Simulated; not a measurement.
# WSeS (2H monolayer (Janus)): converging the G0W0 gap

How do accuracy and time trade against each other in G0W0 on WSeS (2H monolayer (Janus))?

Calculated with an electronic-structure code; G0W0 on PBEsol, plane waves, PAW; PAW set soft_1.

### 1. The starting structure

The cell holds 3 atoms: 1 W, 1 S and 1 Se. Its edges and angles: a = 3.207 Å, b = 3.207 Å, c = 29.700 Å, α = 90.0°, β = 90.0°, γ = 120.0°. Vacuum lies along c.

The structure was relaxed with PBEsol. The runs that relaxed it are not among those shown. Spin-orbit coupling is left out unless a step names it. The Coulomb interaction is cut off across the vacuum.

### 2. 84 empty bands, screening to 27 eV

Now the one-shot GW correction: screening in the RPA, then the self-energy of the levels asked for. This step takes PAW set soft_1 files.

File input.yaml:

```yaml
crystal:
  lattice:
    - [3.2071974962, 0.0, 0.0]
    - [-1.6035987481, 2.7775145067, 0.0]
    - [0.0, 0.0, 29.7]
  atoms:
    - { symbol: W, position: [0.3333333333, 0.6666666667, 0.5029145149] }
    - { symbol: S, position: [0.6666666667, 0.3333333333, 0.5545391362] }
    - { symbol: Se, position: [0.6666666667, 0.3333333333, 0.4454608638] }
  periodic: [true, true, false]
kpoints:
  mp_grid: { grid: [6, 6, 1] }
hamiltonian:
  xc: pbesol
  pseudopotentials: { kind: paw, paw: { folder: soft_1 }, xc_functional: pbe }
scf:
  occupations: { method: fixed }
gw:
  n_empty_bands: 84
  ecut_chi: 27.0
  qp_bands: [v2, c2]
  qp_kpoints: band_edges
  screening: { model: contour_deformation }
```

Launch:

```console
dft run input.yaml --threads 8 --pin off --max-ram 17510MiB --backend cpu --events-out ev --progress --plain --runs-dir out
```

Numbers of over 12 decimals in the logs are rounded to 6 here.

What it wrote:

```text
Engine: dft, x86_64-unknown-linux-gnu
Pseudopotentials: kind: paw
Pseudopotential: W, paw, valence charge 14, recommended cutoff 420 eV (normal), soft_1/W.paw
Pseudopotential: S, paw, valence charge 6, recommended cutoff 420 eV (normal), soft_1/S.paw
Pseudopotential: Se, paw, valence charge 16, recommended cutoff 420 eV (normal), soft_1/Se.paw
Functional definition: PBEsol
  exchange = pbesol_x
  correlation = pbesol_c
Crystal: 3 atoms, lattice volume = 264.569 Å³
Basis set: ecut = 420 eV, 5259 PW (Γ)
Bands: 22, of which v1, the nominal top of the filled ones, is band 18 counted from 1 (17 counted from 0)
Symmetry: 6 space group operations
Space group: P3m1 (ITA 156), of the structure as read, at distance tolerance 6.4e-5 Å
k-points: 7 of 36 (time reversal used)
Non-local potential: W, projectors of the file, l = 0: 3, l = 1: 2, l = 2: 2, l = 3: 1
Non-local potential: S, projectors of the file, l = 0: 2, l = 1: 2, l = 2: 1
Non-local potential: Se, projectors of the file, l = 0: 2, l = 1: 2, l = 2: 3, l = 3: 1
PAW form: soft (Blöchl's): semilocal exchange-correlation on the pseudo side does not see the compensation charge
PAW frozen core: W, regenerated for the run's functional, and the local potential with it (the file was generated under x = pbe(κ = 0.804, μ = 0.219515), c = pbe(β = 0.066725))
PAW frozen core: S, regenerated for the run's functional, and the local potential with it (the file was generated under x = pbe(κ = 0.804, μ = 0.219515), c = pbe(β = 0.066725))
PAW frozen core: Se, regenerated for the run's functional, and the local potential with it (the file was generated under x = pbe(κ = 0.804, μ = 0.219515), c = pbe(β = 0.066725))
PAW one-centre angular grid: W, 590 points (default); XC on 64 Gauss nodes
PAW one-centre angular grid: S, 110 points (default); XC on 64 Gauss nodes
PAW one-centre angular grid: Se, 590 points (default); XC on 64 Gauss nodes
Initial density: superposition of atomic densities (neutral atoms: chi_scale 0, normalization atom)
Initial wavefunctions: pseudopotential atomic-orbital guess
Functional: x = pbesol(κ = 0.804, μ = 0.123457), c = pbesol(β = 0.046)
SCF iter   1: F=—  HF=-16569.294649 eV  |F-HF|=—  |Δ(HF+E_count)|=         —  Δρ=1.82e-2  dr2=1.51e0  ethr=3.10e-3  ⟨swp⟩=7.1  Hψ=893  notcnv=0  defer=13
preconditioner: auto → Resta (q_TF=auto, 1.957 Å⁻¹)  ε∞=2.2  [insulator: Δε(μ)=1.761 eV  Ē_g=8.848 eV  n_scr=18 (ndim 8)  ℏωp=9.7 eV  f_vac=0.758  ε∞_Penn≈2.2  vacuum switching on, ρ_ref=5.7e-3 e/Å³]
SCF iter   2: F=—  HF=-16569.005881 eV  |F-HF|=—  |Δ(HF+E_count)|=   2.89e-1  Δρ=9.87e-3  dr2=1.11e0  ethr=3.10e-3  ⟨swp⟩=4.4  Hψ=352  notcnv=0  defer=14
SCF iter   3: F=—  HF=-16568.991366 eV  |F-HF|=—  |Δ(HF+E_count)|=   1.45e-2  Δρ=7.09e-3  dr2=1.18e0  ethr=3.09e-3  ⟨swp⟩=4.3  Hψ=249  notcnv=0  defer=12
SCF iter   4: F=—  HF=-16568.877351 eV  |F-HF|=—  |Δ(HF+E_count)|=   1.14e-1  Δρ=2.28e-3  dr2=1.04e-2  ethr=3.09e-3  ⟨swp⟩=3.1  Hψ=251  notcnv=0  defer=11
SCF iter   5: F=—  HF=-16568.888677 eV  |F-HF|=—  |Δ(HF+E_count)|=   1.13e-2  Δρ=1.84e-3  dr2=2.34e-2  ethr=2.89e-5  ⟨swp⟩=5.3  Hψ=431  notcnv=0  defer=14
SCF iter   6: F=—  HF=-16568.885085 eV  |F-HF|=—  |Δ(HF+E_count)|=   3.59e-3  Δρ=6.04e-4  dr2=3.63e-3  ethr=2.89e-5  ⟨swp⟩=4.4  Hψ=302  notcnv=0  defer=14
SCF iter   7: F=—  HF=-16568.884637 eV  |F-HF|=—  |Δ(HF+E_count)|=   4.48e-4  Δρ=1.84e-4  dr2=2.89e-4  ethr=1.01e-5  ⟨swp⟩=4.4  Hψ=342  notcnv=0  defer=14
SCF iter   8: F=—  HF=-16568.884596 eV  |F-HF|=—  |Δ(HF+E_count)|=   4.08e-5  Δρ=7.07e-5  dr2=9.84e-6  ethr=8.02e-7  ⟨swp⟩=3.6  Hψ=305  notcnv=0  defer=13
SCF iter   9: F=—  HF=-16568.884602 eV  |F-HF|=—  |Δ(HF+E_count)|=   5.89e-6  Δρ=1.60e-5  dr2=2.04e-6  ethr=2.73e-8  ⟨swp⟩=3.6  Hψ=337  notcnv=0  defer=11
SCF iter  10: F=—  HF=-16568.884602 eV  |F-HF|=—  |Δ(HF+E_count)|=   2.59e-7  Δρ=8.45e-6  dr2=3.10e-7  ethr=5.68e-9  ⟨swp⟩=4.0  Hψ=333  notcnv=0  defer=11
SCF iter  11: F=-16568.884602 eV  HF=-16568.884602 eV  |F-HF|=1.76e-9  |Δ(HF+E_count)|=  6.55e-11  Δρ=1.46e-6  dr2=8.76e-9  ethr=2.78e-10  ⟨swp⟩=11.6  Hψ=858  notcnv=0
SCF 1 converged in 11 iterations: F = -16568.884602 eV  dr2 = 8.76e-9
  greatest PAW one-centre occupation: 1.000 electrons in one spin orbital (limit 2), on the Se atom at site 2 (counted from 0), in its partial waves of l = 2
NSCF: frozen V_eff on 7 k-points
G₀W₀ screening: q 1/7
[... further progress lines ...]
SCF converged after 11 iterations
Free energy (F): -16568.884602 eV
Harris-Foulkes:  -16568.884602 eV  (|F-HF|=1.76e-9)
Internal energy: -16568.884602 eV  (E = F + TS)
E sigma→0 (E₀):  -16568.884602 eV
Fermi energy:    -5.458432 eV
--- Per-component energies (eV) ---
  E_band       = -1144.081344
  E_kinetic    = 640.165283
  E_local      = -81549.664753  (includes V_loc(G=0)·N_el)
  E_nonlocal   = -340.661412
  E_hartree    = 40437.032036
  E_xc         = -439.316487
  E_vxc        = -405.126261  (∫ρ·V_xc dr)
  E_paw        = -11129.596656  (= ΣΔE_a)
  E_vpaw       = -362.839429  (= ΣTr[D̂ρ^β])
  E_aug_tail   = -0.000210  (compensation charges beyond the density's cutoff)
  E_ewald      = 35811.865338
  E_core_change = 1.292259  (= ΣΔE_core)
  E_smearing   = -0.000000  (= −TS)
  E_closure    = -0.000000  (closes the sum)
  Σ components = -16568.884602   (vs F -16568.884602, Δ=0.00e0)
--- Band table (eV; the first three rows and the last of 7) ---
  k-point 0: bands = [... 14 lower, -7.7577, -6.6825, -6.6825, -5.5976, -2.4180, -2.4180, -2.1468, -2.1468]
  k-point 1: bands = [... 14 lower, -7.9032, -7.1165, -6.8630, -5.8498, -3.2150, -2.6043, -2.6004, -1.7193]
  k-point 2: bands = [... 14 lower, -8.3705, -7.4558, -6.6950, -6.6431, -3.1248, -2.8990, -1.8471, -0.9433]
  k-point 6: bands = [... 14 lower, -9.2659, -8.7804, -7.8083, -5.4584, -3.6286, -2.3676, -1.5446, 0.0045]
--- G₀W₀: contour deformation, 6 samples at zero and on the imaginary axis and 2 off it, 36 q-points, 84 empty bands' worth ---
  eigenvalues of the whole cell's RPA ε∞ on this k-mesh (on a slab, of 1 + 4πα/V) = 1.1735, 4.0477, 4.0477; static W/v taken at q = 0 is 0.457987
  gw.qp_kpoints: band_edges: 7 of 7 stored k-points solved, in 1 pass; an edge of the gap read off the rows below is read off those points alone
    ik  band        ε_KS         Σx   Σc(E_QP)       V_xc       Z   E_QP_lin       E_QP  E_QP is
     0    17     -6.6825   -20.1253     1.9049   -18.6370  0.7470    -6.2698    -6.2659  root
     0    18     -5.5976   -18.0699     1.3468   -17.0423  0.7454    -5.2805    -5.2784  root
     0    19     -2.4180   -13.7723    -3.3967   -18.4033  0.7460    -1.1174    -1.1836  root
     0    20     -2.4180   -13.7723    -3.3967   -18.4033  0.7460    -1.1174    -1.1836  root
     1    17     -6.8630   -18.1809     2.3970   -15.8575  0.7477    -6.7895    -6.7893  root
     1    18     -5.8498   -18.7600     1.5745   -17.5399  0.7423    -5.4982    -5.4955  root
     1    19     -3.2150   -12.8185    -3.0861   -16.9782  0.7542    -2.0983    -2.1414  root
     1    20     -2.6043   -14.1561    -3.1985   -18.5363  0.7406    -1.3580    -1.4227  root
     2    17     -6.6950   -19.2807     2.3060   -17.2328  0.7459    -6.4387    -6.4370  root
     2    18     -6.6431   -18.4791     1.9026   -16.8795  0.7348    -6.3426    -6.3401  root
     2    19     -3.1248   -13.4359    -3.3493   -17.8988  0.7473    -1.9615    -2.0112  root
     2    20     -2.8990   -15.3349    -3.4301   -20.0271  0.7403    -1.5660    -1.6370  root
     3    17     -6.3909   -17.9548     1.9297   -16.2399  0.7450    -6.1773    -6.1761  root
     3    18     -6.3885   -18.6770     2.3096   -16.5657  0.7519    -6.1911    -6.1902  root
     3    19     -2.6617   -16.6323    -3.8496   -21.8233  0.7318    -1.2269    -1.3204  root
     3    20     -2.3758   -14.5020    -3.8704   -19.5504  0.7296    -1.1255    -1.1978  root
     4    17     -6.8660   -18.6303     2.4938   -16.2436  0.7443    -6.7592    -6.7589  root
     4    18     -6.1664   -19.3169     1.8385   -17.8442  0.7406    -5.8037    -5.8006  root
     4    19     -3.6332   -13.0882    -2.9909   -17.1488  0.7552    -2.5246    -2.5635  root
     4    20     -2.7742   -14.4618    -3.5691   -19.2619  0.7420    -1.4740    -1.5432  root
     5    17     -7.4499   -18.9982     2.8663   -16.1790  0.7293    -7.4028    -7.4027  root
     5    18     -5.9760   -18.6549     1.5424   -17.4999  0.7460    -5.5918    -5.5885  root
     5    19     -3.0606   -14.5930    -3.2577   -19.0191  0.7442    -1.8349    -1.8923  root
     5    20     -2.2915   -15.8388    -4.0403   -21.1774  0.7269    -0.8998    -0.9932  root
     6    17     -7.8083   -19.6668     3.0390   -16.7016  0.7158    -7.7347    -7.7345  root
     6    18     -5.4584   -18.6414     1.0687   -18.0485  0.7494    -4.9867    -4.9826  root
     6    19     -3.6286   -15.6056    -3.0494   -19.9345  0.7484    -2.2871    -2.3491  root
     6    20     -2.3676   -12.4122    -3.6471   -17.1885  0.7489    -1.1860    -1.2384  root
```

Run time: 8.6 s. Hardware: 8 threads of AMD EPYC 9B14 (Zen 4), shared host; peak memory 1.2 GiB; 50 s of CPU time.

In the SCF lines HF is the Harris–Foulkes energy and dr2 the Hartree energy of the density residual, in eV; the loop may stop once dr2 is under the threshold and the program's other checks hold. Hψ counts applications of the Hamiltonian.

Numbers from this step:

```yaml
bands_summed: 102
plane_waves_in_the_screening_matrix: 103
q_points_in_the_mesh: 36
g0w0_gap_on_the_mesh: 2.419 eV
k_of_the_valence_top: 0.3333, 0.3333, 0
k_of_the_conduction_bottom: 0.1667, 0.1667, 0
starting_gap_on_the_mesh: 1.825 eV
z_at_the_valence_top: 0.7494
z_at_the_conduction_bottom: 0.7552
least_direct_g0w0_gap_on_the_computed_points: 2.634 eV
```

The gap on the mesh goes from 1.83 eV to 2.42 eV, a correction of +0.59 eV. Between the two edge states, bare exchange in place of the xc potential would open the gap by 4.65 eV, and correlation takes back 4.06 eV.

### 3. 238 empty bands, screening to 54 eV

Another rung: the empty bands reach about as high as the screening cutoff, so the two stay in balance.

input.yaml, as its differences from that of step 2:

```diff
@@ -18,4 +18,4 @@
 gw:
-  n_empty_bands: 84
-  ecut_chi: 27.0
+  n_empty_bands: 238
+  ecut_chi: 54.0
   qp_bands: [v2, c2]
```

What it wrote:

```text
[...]
Crystal: 3 atoms, lattice volume = 264.569 Å³
Basis set: ecut = 420 eV, 5259 PW (Γ)
Bands: 22, of which v1, the nominal top of the filled ones, is band 18 counted from 1 (17 counted from 0)
Symmetry: 6 space group operations
[...]
k-points: 7 of 36 (time reversal used)
[...]
SCF iter   1: F=—  HF=-16569.294649 eV  |F-HF|=—  |Δ(HF+E_count)|=         —  Δρ=1.82e-2  dr2=1.51e0  ethr=3.10e-3  ⟨swp⟩=7.1  Hψ=893  notcnv=0  defer=13
[...]
SCF iter  11: F=-16568.884602 eV  HF=-16568.884602 eV  |F-HF|=1.76e-9  |Δ(HF+E_count)|=  6.55e-11  Δρ=1.46e-6  dr2=8.76e-9  ethr=2.78e-10  ⟨swp⟩=11.6  Hψ=858  notcnv=0
SCF 1 converged in 11 iterations: F = -16568.884602 eV  dr2 = 8.76e-9
[...]
NSCF: frozen V_eff on 7 k-points
G₀W₀ screening: q 1/7
[... further progress lines ...]
SCF converged after 11 iterations
Free energy (F): -16568.884602 eV
[...]
Internal energy: -16568.884602 eV  (E = F + TS)
E sigma→0 (E₀):  -16568.884602 eV
Fermi energy:    -5.458432 eV
[...]
--- Band table (eV; the first three rows and the last of 7) ---
  k-point 0: bands = [... 14 lower, -7.7577, -6.6825, -6.6825, -5.5976, -2.4180, -2.4180, -2.1468, -2.1468]
  k-point 1: bands = [... 14 lower, -7.9032, -7.1165, -6.8630, -5.8498, -3.2150, -2.6043, -2.6004, -1.7193]
  k-point 2: bands = [... 14 lower, -8.3705, -7.4558, -6.6950, -6.6431, -3.1248, -2.8990, -1.8471, -0.9433]
  k-point 6: bands = [... 14 lower, -9.2659, -8.7804, -7.8083, -5.4584, -3.6286, -2.3676, -1.5446, 0.0045]
[...]
0    17     -6.6825   -20.1253     1.5303   -18.6370  0.7380    -6.6406    -6.6406  root
     0    18     -5.5976   -18.0699     0.9992   -17.0423  0.7375    -5.6260    -5.6260  root
     0    19     -2.4180   -13.7723    -3.7666   -18.4033  0.7353    -1.5276    -1.5535  root
     0    20     -2.4180   -13.7723    -3.7666   -18.4033  0.7353    -1.5276    -1.5535  root
     1    17     -6.8630   -18.1809     2.0972   -15.8575  0.7396    -7.0906    -7.0892  root
     1    18     -5.8498   -18.7600     1.2168   -17.5399  0.7336    -5.8531    -5.8531  root
     1    19     -3.2150   -12.8185    -3.4176   -16.9782  0.7457    -2.4559    -2.4730  root
     1    20     -2.6043   -14.1561    -3.5714   -18.5363  0.7302    -1.7707    -1.7956  root
[...]
6    17     -7.8083   -19.6668     2.7573   -16.7016  0.7072    -8.0177    -8.0161  root
     6    18     -5.4584   -18.6414     0.6639   -18.0485  0.7400    -5.3875    -5.3874  root
     6    19     -3.6286   -15.6056    -3.4601   -19.9345  0.7388    -2.7377    -2.7598  root
     6    20     -2.3676   -12.4122    -3.9741   -17.1885  0.7412    -1.5432    -1.5654  root
```

Run time: 27 s. Hardware: 8 threads; peak memory 3 GiB.

Numbers from this step:

```
bands summed                                 : 256
plane waves in the screening matrix          : 209
q-points in the mesh                         : 36
G0W0 gap on the mesh                         : 2.488 eV
k of the valence top                         : 0.3333, 0.3333, 0
k of the conduction bottom                   : 0.1667, 0.1667, 0
starting gap on the mesh                     : 1.825 eV
Z at the valence top                         : 0.7400
Z at the conduction bottom                   : 0.7469
least direct G0W0 gap on the computed points : 2.628 eV
```

Against the run with 6×6×1 mesh, 84 empty bands, screening to 27 eV, PAW set soft_1 files, the gap moves by +0.07 eV.

### 4. 512 empty bands, screening to 90 eV

input.yaml, as its differences from that of step 3:

```diff
@@ -17,5 +17,6 @@
   occupations: { method: fixed }
+  convergence: { dr2_threshold: 1.0e-10 }
 gw:
-  n_empty_bands: 238
-  ecut_chi: 54.0
+  n_empty_bands: 512
+  ecut_chi: 90.0
   qp_bands: [v2, c2]
```

What it wrote:

```text
[...]
Crystal: 3 atoms, lattice volume = 264.569 Å³
Basis set: ecut = 420 eV, 5259 PW (Γ)
Bands: 22, of which v1, the nominal top of the filled ones, is band 18 counted from 1 (17 counted from 0)
Symmetry: 6 space group operations
[...]
k-points: 7 of 36 (time reversal used)
[...]
1    20     -2.6040   -14.1561    -3.8279   -18.5363  0.7253    -2.0416    -2.0517  root
[...]
6    17     -7.8081   -19.6668     2.5110   -16.7016  0.7031    -8.2698    -8.2622  root
     6    18     -5.4582   -18.6414     0.4255   -18.0485  0.7361    -5.6261    -5.6255  root
     6    19     -3.6283   -15.6056    -3.7056   -19.9345  0.7335    -2.9948    -3.0051  root
     6    20     -2.3674   -12.4122    -4.1657   -17.1885  0.7378    -1.7449    -1.7568  root
[key lines of the parts left out:]
SCF converged after 14 iterations
Free energy (F): -16568.884602 eV
Fermi energy:    -5.458171 eV
```

The job ended after 1.9 min (8 threads; peak memory 7.5 GiB; 14 min of CPU time).

This step gave:

- bands summed: 530
- plane waves in the screening matrix: 555
- G0W0 gap on the mesh: 2.515 eV
- k of the valence top: 0.3333, 0.3333, 0
- k of the conduction bottom: 0.1667, 0.1667, 0
- starting gap on the mesh: 1.825 eV
- least direct G0W0 gap on the computed points: 2.620 eV

Against the run with 6×6×1 mesh, 238 empty bands, screening to 54 eV, PAW set soft_1 files, the gap moves by +0.03 eV.

### 5. 942 empty bands, screening to 135 eV

input.yaml, as its differences from that of step 4:

```diff
@@ -17,6 +17,5 @@
   occupations: { method: fixed }
-  convergence: { dr2_threshold: 1.0e-10 }
 gw:
-  n_empty_bands: 512
-  ecut_chi: 90.0
+  n_empty_bands: 942
+  ecut_chi: 135.0
   qp_bands: [v2, c2]
```

What it wrote:

```text
[...]
Crystal: 3 atoms, lattice volume = 264.569 Å³
Basis set: ecut = 420 eV, 5259 PW (Γ)
Bands: 22, of which v1, the nominal top of the filled ones, is band 18 counted from 1 (17 counted from 0)
Symmetry: 6 space group operations
[...]
k-points: 7 of 36 (time reversal used)
[...]
1    20     -2.6043   -14.1561    -3.9946   -18.5363  0.7235    -2.2141    -2.2187  root
[...]
6    17     -7.8083   -19.6668     2.3439   -16.7016  0.7026    -8.4448    -8.4295  root
     6    18     -5.4584   -18.6414     0.2722   -18.0485  0.7345    -5.7812    -5.7791  root
     6    19     -3.6286   -15.6056    -3.8549   -19.9345  0.7310    -3.1489    -3.1546  root
     6    20     -2.3676   -12.4122    -4.2912   -17.1885  0.7369    -1.8753    -1.8825  root
[key lines of the parts left out:]
SCF converged after 11 iterations
Free energy (F): -16568.884602 eV
Fermi energy:    -5.458432 eV
```

Elapsed: 8.1 min, on 8 threads; peak memory 15 GiB.

This step gave:

* bands summed: 960
* plane waves in the screening matrix: 855
* G0W0 gap on the mesh: 2.534 eV
* k of the valence top: 0.3333, 0.3333, 0
* k of the conduction bottom: 0.1667, 0.1667, 0
* starting gap on the mesh: 1.825 eV
* least direct G0W0 gap on the computed points: 2.624 eV

Against the run with 6×6×1 mesh, 512 empty bands, screening to 90 eV, PAW set soft_1 files, the gap moves by +0.019 eV.

(Part 1 of 2 ends here.)

[Paths, hosts, dates, memory and timing lines, banners, echoed tables and standing remarks are left out of the program output.]

[Logs are printed without paths, hosts, clocks, repeated set-up lines and the standing remarks that a program may print on its own settings, such as how far it seeks lower states.]

[Runs of the session that timed out or met a known fault of the program may be left out.]

[Cells called generated may have been cut or substituted from an entry of the Crystallography Open Database or the Materials Project.]

[Hosts, paths, dates, database ids (printed as entryN), source tags and the programs' standing remarks are cut or masked in the printed files.]
